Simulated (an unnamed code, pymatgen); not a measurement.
## Indexing a powder pattern

The list is the powder pattern of one crystalline phase, taken with X-rays of λ = 0.6887 Å. It contains Cu and Li. Its calculated density is 6.42 g/cm³.

The pattern is calculated, not measured: kinematic powder X-ray diffraction, neutral independent atoms without anomalous dispersion, Lorentz-polarisation factor of an unpolarised beam without monochromator (pymatgen; isotropic B of 1.25 Å² (Cu) and 2.27 Å² (Li)). Listed are the 25 strongest lines between 1° and 50°.

| 2θ (°) | d (Å) | I |
| --- | --- | --- |
| 9.358 | 4.2214 | 100.0 |
| 9.680 | 4.0811 | 7.1 |
| 16.245 | 2.4372 | 7.4 |
| 18.779 | 2.1107 | 17.8 |
| 18.944 | 2.0925 | 76.0 |
| 19.431 | 2.0405 | 31.9 |
| 21.168 | 1.8748 | 86.8 |
| 21.606 | 1.8372 | 19.5 |
| 24.927 | 1.5955 | 11.8 |
| 25.429 | 1.5646 | 3.4 |
| 27.150 | 1.4671 | 9.8 |
| 30.004 | 1.3303 | 14.3 |
| 31.801 | 1.2569 | 8.9 |
| 32.828 | 1.2186 | 13.3 |
| 33.703 | 1.1879 | 8.6 |
| 34.209 | 1.1708 | 3.2 |
| 35.053 | 1.1434 | 11.9 |
| 38.432 | 1.0462 | 12.6 |
| 39.391 | 1.0217 | 6.8 |
| 39.450 | 1.0203 | 1.8 |
| 39.643 | 1.0155 | 3.2 |
| 40.636 | 0.9917 | 1.4 |
| 41.229 | 0.9780 | 3.2 |
| 45.066 | 0.8986 | 3.9 |
| 48.782 | 0.8338 | 2.1 |

**Task.** Index the lines, give the cell and say what the absences tell of the space group.

A cell with hexagonal axes accounts for every line: 1/d² = 4(h² + hk + k²)/(3a²) + l²/c². Least squares over the listed lines gives 4/(3a²) = 0.056116 and 1/c² = 0.060041 Å⁻².

| 2θ (°) | 1/d² obs | hkl | 1/d² calc |
| --- | --- | --- | --- |
| 9.358 | 0.05612 | 100 | 0.05612 |
| 9.680 | 0.06004 | 001 | 0.06004 |
| 16.245 | 0.16835 | 110 | 0.16835 |
| 18.779 | 0.22446 | 200 | 0.22446 |
| 18.944 | 0.22839 | 111 | 0.22839 |
| 19.431 | 0.24017 | 002 | 0.24016 |
| 21.168 | 0.28452 | 201 | 0.28450 |
| 21.606 | 0.29627 | 102 | 0.29628 |
| 24.927 | 0.39280 | 210 | 0.39281 |
| 25.429 | 0.40852 | 112 | 0.40851 |
| 27.150 | 0.46461 | 202 | 0.46463 |
| 30.004 | 0.56507 | 301 | 0.56508 |
| 31.801 | 0.63299 | 212 | 0.63297 |
| 32.828 | 0.67340 | 220 | 0.67339 |
| 33.703 | 0.70872 | 113 | 0.70871 |
| 34.209 | 0.72952 | 310 | 0.72951 |
| 35.053 | 0.76482 | 203 | 0.76483 |
| 38.432 | 0.91356 | 222 | 0.91355 |
| 39.391 | 0.95789 | 401 | 0.95790 |
| 39.450 | 0.96064 | 004 | 0.96065 |
| 39.643 | 0.96969 | 312 | 0.96967 |
| 40.636 | 1.01680 | 104 | 1.01677 |
| 41.229 | 1.04539 | 303 | 1.04541 |
| 45.066 | 1.23847 | 411 | 1.23847 |
| 48.782 | 1.43820 | 403 | 1.43822 |

Cell: a = 4.8745 Å, c = 4.0811 Å; volume 84.0 Å³.

In the true structure no condition holds for general hkl: the lattice is primitive. The space group sets no further condition on zones or rows. Absences alone leave P3, P-3, P312, P321, P3m1, P31m, P-31m, P-3m1, P6, P-6, P6/m, P622, P6mm, P-6m2, P-62m and P6/mmm; intensities must choose among them.

The cell's mass is ρV/1.6605 = 325 u, which 1 × LiCu5 (324.67 u each) matches.

The pattern was computed from this structure, LiCu5, P6/mmm (no. 191):

| site | atom | x | y | z |
| --- | --- | --- | --- | --- |
| 2c | Cu | 2/3 | 1/3 | 0 |
| 3g | Cu | 0 | 1/2 | 1/2 |
| 1a | Li | 0 | 0 | 0 |

A made-up structure: cell and coordinates come from a PBE relaxation of a made-up starting structure.

Measured cost of the runs behind these results (LiCu5), all on 4 threads of Arm Neoverse V1, shared host:

| program | run | level | atoms | k-mesh | cutoff | wall time |
| --- | --- | --- | --- | --- | --- | --- |
| pymatgen | X-ray powder pattern | – | – | – | – | 1.5 s |
| unnamed code | cell relaxation | PBE, spin-polarised | 6 | 7×7×8 | 420 eV | 73 s |

[A formula made up here can match a known compound.]
